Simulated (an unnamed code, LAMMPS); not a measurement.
# Site preference of a vacancy of O in amorphous ZrO2 (84 atoms), part 3 of 3

At which site of amorphous ZrO2 (84 atoms) does a vacancy of O cost least, and what about the site decides it?

unnamed code; Kohn-Sham DFT, PBE, PAW (set soft_2), plane waves.

The cell: 28 Zr and 56 O. The quench rate of 50 K/ps is many orders above laboratory rates. The network of bonds at the start is that of the classical potential that made the cell. Only the Γ point is sampled, in a cell whose shortest periodic width is 10 Å.

So far. Step 9 (Vacancy of O, site O66): The relaxation converged after 9 steps, 0.215 eV below its start, with a largest force component of 0.027 eV/Å.

## (10) Vacancy of O, site O75

The site has 3 bonded neighbours (Zr3) at 2.18 Å on average. 

input.yaml reads:

```yaml
crystal:
  lattice:
    - [10.3283, 0.0, 0.0]
    - [0.0, 10.3283, 0.0]
    - [0.0, 0.0, 10.3283]
  atoms:
    [... atom lines 1 to 71 left out ...]
    - { symbol: O, position: [0.57559, 0.61095, 0.28379] }
    - { symbol: O, position: [0.88844, 0.09452, 0.26622] }
    - { symbol: O, position: [0.08915, 0.66584, 0.09617] }
    - { symbol: O, position: [0.00646, 0.4318, 0.43127] }
    - { symbol: O, position: [0.9507, 0.12531, 0.51635] }
    - { symbol: O, position: [0.48162, 0.13768, 0.33367] }
    - { symbol: O, position: [0.85816, 0.57175, 0.245] }
    [... atom lines 79 to 83 left out ...]
kpoints:
  mp_grid: { grid: [1, 1, 1] }
hamiltonian:
  xc: pbe
scf:
  occupations: { method: fermi_dirac, width: 0.025 }
output:
  forces: true
  eigenvalues: true
relax:
  f_tol: 0.05
  max_steps: 90
```

Command:

```sh
> dft run input.yaml --threads 4 --pin off --max-ram 8192MiB --backend cpu --events-out ev --progress --plain --runs-dir out
```

Numbers of over 12 decimals in the logs are rounded to 6 here.

Log:

```text
[...]
Crystal: 83 atoms, lattice volume = 1101.759 Å³
Basis set: ecut = 420 eV, 21559 PW (Γ), exchange–correlation on 144×144×144 points (8 copies of the dense FFT grid, shifted against one another)
Bands: 416, of which v1, the nominal top of the filled ones, is band 333 counted from 1 (332 counted from 0)
Symmetry: 1 space group operations
[...]
k-points: 1
[...]
SCF iter   1: F=—  HF=-148487.764190 eV  |F-HF|=—  |Δ(HF+E_count)|=         —  Δρ=4.67e-3  dr2=2.86e-1  ethr=1.77e-3  ⟨swp⟩=4.0  Hψ=1513  notcnv=0  defer=50
[...]
SCF iter   6: F=—  HF=-148487.722491 eV  |F-HF|=—  |Δ(HF+E_count)|=   1.84e-5  Δρ=8.47e-5  dr2=7.54e-5  ethr=3.93e-8  ⟨swp⟩=2.0  Hψ=564  notcnv=0  defer=70
SCF iter   7: F=-148487.722503 eV  HF=-148487.722498 eV  |F-HF|=5.14e-6  |Δ(HF+E_count)|=   6.51e-6  Δρ=1.93e-5  dr2=7.35e-6  ethr=9.38e-9  ⟨swp⟩=10.0  Hψ=1586  notcnv=0
SCF 1 converged in 7 iterations: F = -148487.722503 eV  dr2 = 7.35e-6
[...]
relax step   1: F+E_penalty+E_count = -148487.72250266 eV  Δ(F+E_penalty+E_count) = +0.000e0 eV  max|allowed force component| = 6.904e-1 eV/Å  Δτ_max = 0.0000 Å  (7 SCF iters, dr2 threshold 6.25e-5 eV, accepted)
[...]
relax step   2: F+E_penalty+E_count = -148487.83937879 eV  Δ(F+E_penalty+E_count) = -1.169e-1 eV  max|allowed force component| = 2.987e-1 eV/Å  Δτ_max = 0.1211 Å  (6 SCF iters, dr2 threshold 2.98e-5 eV, accepted)
[...]
relax step   3: F+E_penalty+E_count = -148487.87910751 eV  Δ(F+E_penalty+E_count) = -3.973e-2 eV  max|allowed force component| = 1.298e-1 eV/Å  Δτ_max = 0.0223 Å  (6 SCF iters, dr2 threshold 5.58e-6 eV, accepted)
relax step   4: F+E_penalty+E_count = -148487.80568172 eV  Δ(F+E_penalty+E_count) = +7.343e-2 eV  max|allowed force component| = 5.525e-1 eV/Å  Δτ_max = 0.0921 Å  (8 SCF iters, dr2 threshold 3.15e-6 eV, rejected (line search))
relax step   5: F+E_penalty+E_count = -148487.89933049 eV  Δ(F+E_penalty+E_count) = -2.022e-2 eV  max|allowed force component| = 5.165e-2 eV/Å  Δτ_max = 0.0407 Å  (10 SCF iters, accepted)
relax step   6: F+E_penalty+E_count = -148487.82071684 eV  Δ(F+E_penalty+E_count) = +7.861e-2 eV  max|allowed force component| = 7.707e-1 eV/Å  Δτ_max = 0.0952 Å  (10 SCF iters, rejected (line search))
relax step   7: F+E_penalty+E_count = -148487.90256181 eV  Δ(F+E_penalty+E_count) = -3.231e-3 eV  max|allowed force component| = 5.360e-2 eV/Å  Δτ_max = 0.0123 Å  (10 SCF iters, accepted)
relax step   8: F+E_penalty+E_count = -148487.88450122 eV  Δ(F+E_penalty+E_count) = +1.806e-2 eV  max|allowed force component| = 2.520e-1 eV/Å  Δτ_max = 0.0500 Å  (9 SCF iters, rejected (line search))
[...]
relax step   9: F+E_penalty+E_count = -148487.90409302 eV  Δ(F+E_penalty+E_count) = -1.531e-3 eV  max|allowed force component| = 2.113e-2 eV/Å  Δτ_max = 0.0082 Å  (8 SCF iters, accepted)
SCF converged after 8 iterations
Free energy (F): -148487.904093 eV
[...]
Internal energy: -148487.904093 eV  (E = F + TS)
E sigma→0 (E₀):  -148487.904093 eV
Entropy (-TS):   -0.000000 eV (-0.000 meV/atom)
Fermi energy:    11.924583 eV
[...]
Σ components = -148487.904093   (vs F -148487.904093, Δ=0.00e0)
--- Forces (eV/Å), atoms counted from 1 ---
  atom   1  Zr     0.00374468    -0.00623448    -0.01102106
  atom   2  Zr     0.00726825     0.01137061     0.00271375
  atom   3  Zr    -0.01137773    -0.00676436     0.00183037
  atom   4  Zr    -0.00760450     0.00715302    -0.01516087
[...]
atom  83  O     -0.00081017     0.00510477     0.00030280
  max |Σ_I F_I| component: 1.63e-4 eV/Å
--- Band table (eV) ---
[...]
--- Relaxed structure (9 steps of the walk, 6 accepted, 0 SCFs on fresh bases) ---
  F+E_penalty+E_count = -148487.90409302 eV   max|allowed force component| = 2.113e-2 eV/Å
  atoms:
    - { symbol: Zr, position: [0.824297, 0.612423, 0.729908] }
    - { symbol: Zr, position: [0.801664, 0.290900, 0.742223] }
    - { symbol: Zr, position: [0.401302, 0.149561, 0.768219] }
    - { symbol: Zr, position: [0.228435, 0.698744, 0.914415] }
[...]
- { symbol: O, position: [0.504506, 0.351887, 0.108782] }
```

Wall time 5.6 min (4 threads of Intel Xeon at 2.50GHz (Skylake/Cascade Lake), shared host); peak memory 1.6 GiB.

The relaxation converged after 9 steps, 0.182 eV below its start, with a largest force component of 0.021 eV/Å.

The surroundings of the place of the removed atom, after relaxation: 11 atoms, nearest first, with positions taken from that point. Atoms keep their numbers of the cell before the removal, where the removed atom was number 75.

| atom | x | y | z | distance (Å) | bonds |
| --- | --- | --- | --- | --- | --- |
| Zr12 | 1.00 | 1.65 | -1.23 | 2.28 | 5 |
| Zr21 | -2.27 | -0.08 | 0.30 | 2.29 | 5 |
| Zr1 | 0.97 | -2.06 | 0.29 | 2.29 | 5 |
| O70 | 0.17 | -2.15 | -1.67 | 2.73 | 2 |
| O48 | -2.08 | 1.88 | 0.36 | 2.83 | 3 |
| O71 | -2.29 | -0.03 | -1.73 | 2.88 | 3 |
| O64 | 0.30 | 2.90 | 0.16 | 2.91 | 3 |
| O65 | -1.67 | 0.27 | 2.40 | 2.94 | 3 |
| Zr27 | -0.61 | 2.14 | 1.93 | 2.94 | 7 |
| O67 | 2.54 | -1.21 | -0.91 | 2.96 | 3 |
| O35 | 1.58 | -1.39 | 2.08 | 2.96 | 2 |

The column of bonds counts only the pairs O-Zr within 2.82 Å; other neighbours, such as metal atoms beside each other in a compound, aren't counted, and periodic images can show an atom twice.

The largest move is 0.17 Å, by Zr12.

## (11) Vacancy of O, site O46

The site has 3 bonded neighbours (Zr3) at 2.14 Å on average. 

Input and log are left out; they have the form of those shown for this kind of step.

Elapsed: 6.6 min, on 4 threads of Intel Xeon at 2.50GHz (Skylake/Cascade Lake), shared host; peak memory 1.6 GiB; 21 min of CPU time.

The relaxation converged after 12 steps, 0.232 eV below its start, with a largest force component of 0.022 eV/Å.

The surroundings of the place of the removed atom, after relaxation: 12 atoms, nearest first, with positions taken from that point. Atoms keep their numbers of the cell before the removal, where the removed atom was number 46.

| atom | x | y | z | distance (Å) | bonds |
| --- | --- | --- | --- | --- | --- |
| Zr15 | 0.91 | 0.15 | 1.93 | 2.14 | 6 |
| Zr28 | 1.14 | 0.80 | -1.66 | 2.17 | 5 |
| Zr14 | -2.10 | -0.52 | 0.36 | 2.19 | 5 |
| O67 | -1.08 | -0.13 | 2.17 | 2.43 | 3 |
| O32 | 2.46 | 0.36 | -0.13 | 2.49 | 4 |
| O59 | 1.89 | -1.60 | 1.33 | 2.81 | 3 |
| O50 | 1.29 | 2.19 | 1.36 | 2.88 | 3 |
| O60 | -0.46 | 2.05 | -2.04 | 2.92 | 3 |
| O30 | -2.66 | 1.44 | 0.28 | 3.04 | 3 |
| O76 | -1.05 | -2.84 | 0.47 | 3.06 | 3 |
| O74 | -0.02 | -0.41 | -3.06 | 3.08 | 4 |
| O79 | -2.46 | -1.34 | -1.51 | 3.18 | 3 |

The column of bonds counts only the pairs O-Zr within 2.82 Å; other neighbours, such as metal atoms beside each other in a compound, aren't counted, and periodic images can show an atom twice.

The largest move is 0.27 Å, by O32.

## (12) Vacancy of O, site O82

The site has 3 bonded neighbours (Zr3) at 2.13 Å on average. 

input.yaml, the sections that differ from step 10:

```yaml
crystal:
  lattice:
    - [10.3283, 0.0, 0.0]
    - [0.0, 10.3283, 0.0]
    - [0.0, 0.0, 10.3283]
  atoms:
    [... atom lines 1 to 78 left out ...]
    - { symbol: O, position: [0.85816, 0.57175, 0.245] }
    - { symbol: O, position: [0.7312, 0.30301, 0.26689] }
    - { symbol: O, position: [0.39277, 0.11175, 0.5606] }
    - { symbol: O, position: [0.02467, 0.13151, 0.03552] }
    - { symbol: O, position: [0.50354, 0.35239, 0.11023] }
# kpoints, hamiltonian, scf, output, relax: as in step 10
```

Log:

```text
[...]
Crystal: 83 atoms, lattice volume = 1101.759 Å³
Basis set: ecut = 420 eV, 21559 PW (Γ), exchange–correlation on 144×144×144 points (8 copies of the dense FFT grid, shifted against one another)
Bands: 416, of which v1, the nominal top of the filled ones, is band 333 counted from 1 (332 counted from 0)
Symmetry: 1 space group operations
[...]
k-points: 1
[...]
SCF iter   1: F=—  HF=-148487.853134 eV  |F-HF|=—  |Δ(HF+E_count)|=         —  Δρ=4.62e-3  dr2=2.66e-1  ethr=1.77e-3  ⟨swp⟩=5.0  Hψ=1527  notcnv=0  defer=40
[...]
SCF iter   6: F=—  HF=-148487.824227 eV  |F-HF|=—  |Δ(HF+E_count)|=   4.26e-5  Δρ=9.19e-5  dr2=9.19e-5  ethr=3.99e-8  ⟨swp⟩=2.0  Hψ=564  notcnv=0  defer=72
SCF iter   7: F=-148487.824239 eV  HF=-148487.824233 eV  |F-HF|=5.36e-6  |Δ(HF+E_count)|=   6.82e-6  Δρ=2.14e-5  dr2=8.69e-6  ethr=9.38e-9  ⟨swp⟩=11.0  Hψ=1594  notcnv=0
SCF 1 converged in 7 iterations: F = -148487.824239 eV  dr2 = 8.69e-6
[...]
relax step   1: F+E_penalty+E_count = -148487.82423878 eV  Δ(F+E_penalty+E_count) = +0.000e0 eV  max|allowed force component| = 6.164e-1 eV/Å  Δτ_max = 0.0000 Å  (7 SCF iters, dr2 threshold 6.25e-5 eV, accepted)
[...]
relax step   2: F+E_penalty+E_count = -148487.87934336 eV  Δ(F+E_penalty+E_count) = -5.510e-2 eV  max|allowed force component| = 4.359e-1 eV/Å  Δτ_max = 0.0913 Å  (6 SCF iters, dr2 threshold 2.37e-5 eV, accepted)
[...]
relax step   3: F+E_penalty+E_count = -148487.91694900 eV  Δ(F+E_penalty+E_count) = -3.761e-2 eV  max|allowed force component| = 1.459e-1 eV/Å  Δτ_max = 0.0417 Å  (5 SCF iters, dr2 threshold 1.19e-5 eV, accepted)
relax step   4: F+E_penalty+E_count = -148487.84945358 eV  Δ(F+E_penalty+E_count) = +6.750e-2 eV  max|allowed force component| = 7.973e-1 eV/Å  Δτ_max = 0.2000 Å  (10 SCF iters, rejected (line search))
relax step   5: F+E_penalty+E_count = -148487.94317882 eV  Δ(F+E_penalty+E_count) = -2.623e-2 eV  max|allowed force component| = 6.049e-2 eV/Å  Δτ_max = 0.0942 Å  (10 SCF iters, accepted)
relax step   6: F+E_penalty+E_count = -148487.94741046 eV  Δ(F+E_penalty+E_count) = -4.232e-3 eV  max|allowed force component| = 8.425e-2 eV/Å  Δτ_max = 0.0262 Å  (8 SCF iters, accepted)
relax step   7: F+E_penalty+E_count = -148487.92154186 eV  Δ(F+E_penalty+E_count) = +2.587e-2 eV  max|allowed force component| = 3.055e-1 eV/Å  Δτ_max = 0.1500 Å  (10 SCF iters, rejected (line search))
relax step   8: F+E_penalty+E_count = -148487.95984119 eV  Δ(F+E_penalty+E_count) = -1.243e-2 eV  max|allowed force component| = 5.261e-2 eV/Å  Δτ_max = 0.0737 Å  (9 SCF iters, accepted)
relax step   9: F+E_penalty+E_count = -148487.96297386 eV  Δ(F+E_penalty+E_count) = -3.133e-3 eV  max|allowed force component| = 1.125e-1 eV/Å  Δτ_max = 0.0717 Å  (9 SCF iters, accepted)
relax step  10: F+E_penalty+E_count = -148487.96595422 eV  Δ(F+E_penalty+E_count) = -2.980e-3 eV  max|allowed force component| = 4.201e-2 eV/Å  Δτ_max = 0.0096 Å  (5 SCF iters, dr2 threshold 4.94e-6 eV, accepted)
[...]
relax step  11: F+E_penalty+E_count = -148487.96595546 eV  Δ(F+E_penalty+E_count) = -1.242e-6 eV  max|allowed force component| = 4.171e-2 eV/Å  Δτ_max = 0.0000 Å  (4 SCF iters, accepted)
SCF converged after 4 iterations
Free energy (F): -148487.965955 eV
[...]
Internal energy: -148487.965955 eV  (E = F + TS)
E sigma→0 (E₀):  -148487.965955 eV
Entropy (-TS):   -0.000000 eV (-0.000 meV/atom)
Fermi energy:    11.872035 eV
[...]
Σ components = -148487.965955   (vs F -148487.965955, Δ=0.00e0)
--- Forces (eV/Å), atoms counted from 1 ---
  atom   1  Zr     0.00020874     0.00784970    -0.00727027
  atom   2  Zr     0.02251798    -0.01008651     0.00560451
  atom   3  Zr    -0.00413673     0.01069348     0.01388906
  atom   4  Zr     0.03122964     0.00672707    -0.01368154
[...]
atom  83  O     -0.01111925    -0.01322383     0.00498396
  max |Σ_I F_I| component: 1.14e-4 eV/Å
--- Band table (eV) ---
[...]
--- Relaxed structure (11 steps of the walk, 9 accepted, 0 SCFs on fresh bases) ---
  F+E_penalty+E_count = -148487.96595546 eV   max|allowed force component| = 4.171e-2 eV/Å
  atoms:
    - { symbol: Zr, position: [0.825247, 0.621274, 0.727272] }
    - { symbol: Zr, position: [0.802760, 0.295885, 0.750707] }
    - { symbol: Zr, position: [0.400476, 0.149060, 0.767384] }
    - { symbol: Zr, position: [0.234985, 0.704532, 0.906493] }
[...]
- { symbol: O, position: [0.501183, 0.355220, 0.112524] }
```

Run time: 5.9 min. Hardware: 4 threads; peak memory 1.6 GiB; 18 min of CPU time.

The relaxation converged after 11 steps, 0.142 eV below its start, with a largest force component of 0.042 eV/Å.

The surroundings of the place of the removed atom, after relaxation: 13 atoms, nearest first, with positions taken from that point. Atoms keep their numbers of the cell before the removal, where the removed atom was number 82.

```
atom      x      y      z  distance (Å)  bonds
Zr16   1.37  -0.46  -1.50          2.08      6
Zr18  -1.95  -0.64  -0.49          2.11      5
 Zr2   0.60  -0.04   2.15          2.23      5
 O49  -0.45  -2.35  -0.88          2.55      4
 O40  -2.17  -0.12   1.60          2.70      3
 O77   2.15  -1.78  -0.23          2.80      3
 O64   0.16  -2.12   1.86          2.82      3
 O80  -0.19  -0.01  -2.84          2.85      3
 O36  -2.59   1.14  -1.04          3.02      2
 O54   1.96   1.55   1.78          3.07      3
 O70   0.01   3.09  -0.07          3.09      2
 O76   2.59   1.30  -1.08          3.09      3
 O33  -0.46   1.75   2.60          3.17      3
```

The column of bonds counts only the pairs O-Zr within 2.82 Å; other neighbours, such as metal atoms beside each other in a compound, aren't counted, and periodic images can show an atom twice.

The largest move is 0.30 Å, by O49.

## (13) The sites compared

All these cells hold the same atoms, so their energies can be compared with no chemical potential.

| site | neighbours | mean distance (Å) | atoms within 6 Å | energy over the best site (eV) | before relaxation (eV) | gain on relaxing (eV) |
| --- | --- | --- | --- | --- | --- | --- |
| O67 | Zr3 | 2.11 | 72 | 0.00 | 0.00 | 0.20 |
| O46 | Zr3 | 2.14 | 67 | 0.02 | 0.05 | 0.23 |
| O36 | Zr2 | 2.07 | 71 | 0.36 | 0.47 | 0.31 |
| O74 | Zr4 | 2.26 | 70 | 0.42 | 0.31 | 0.09 |
| O43 | Zr3 | 2.13 | 72 | 0.46 | 0.41 | 0.16 |
| O66 | Zr3 | 2.14 | 71 | 0.50 | 0.52 | 0.21 |
| O82 | Zr3 | 2.13 | 69 | 0.53 | 0.47 | 0.14 |
| O75 | Zr3 | 2.18 | 73 | 0.59 | 0.57 | 0.18 |

Neighbours are those of the relaxed host within 2.82 Å (O-Zr); other pairs aren't counted.

## (14) What came out

The cheapest site is O67 (3 neighbours, Zr3); the dearest, O75 (3 neighbours, Zr3), costs 0.59 eV more. O46 lies within 0.02 eV of the cheapest, a tie at this tolerance. By coordination the energies over the best site are 0.36 eV with 2 neighbours, 0.00 to 0.59 eV with 3 neighbours and 0.42 eV with 4 neighbours. Relaxation gains 0.092 to 0.31 eV and leaves the best site the same.

Caveats: Defects are neutral and interact with their images. The defect cells ran without spin polarisation, so cut bonds can't carry moments. In a disordered cell the relaxation can also rearrange atoms far from the site. Only 8 of the 56 O sites were tried; unless symmetry makes the others alike to these, a cheaper one may exist. The stress is far from hydrostatic: its diagonal is -5.0, -2.4, -1.6 GPa, compression counted positive. The pressure of -3.0 GPa means that a free cell would contract at this level.

The DFT runs together took 89 min of wall time.

[Logs are printed without paths, hosts, clocks, repeated set-up lines and the standing remarks that a program may print on its own settings, such as how far it seeks lower states.]

[Hosts, paths, dates, database ids (printed as entryN), source tags and the programs' standing remarks are cut or masked in the printed files.]
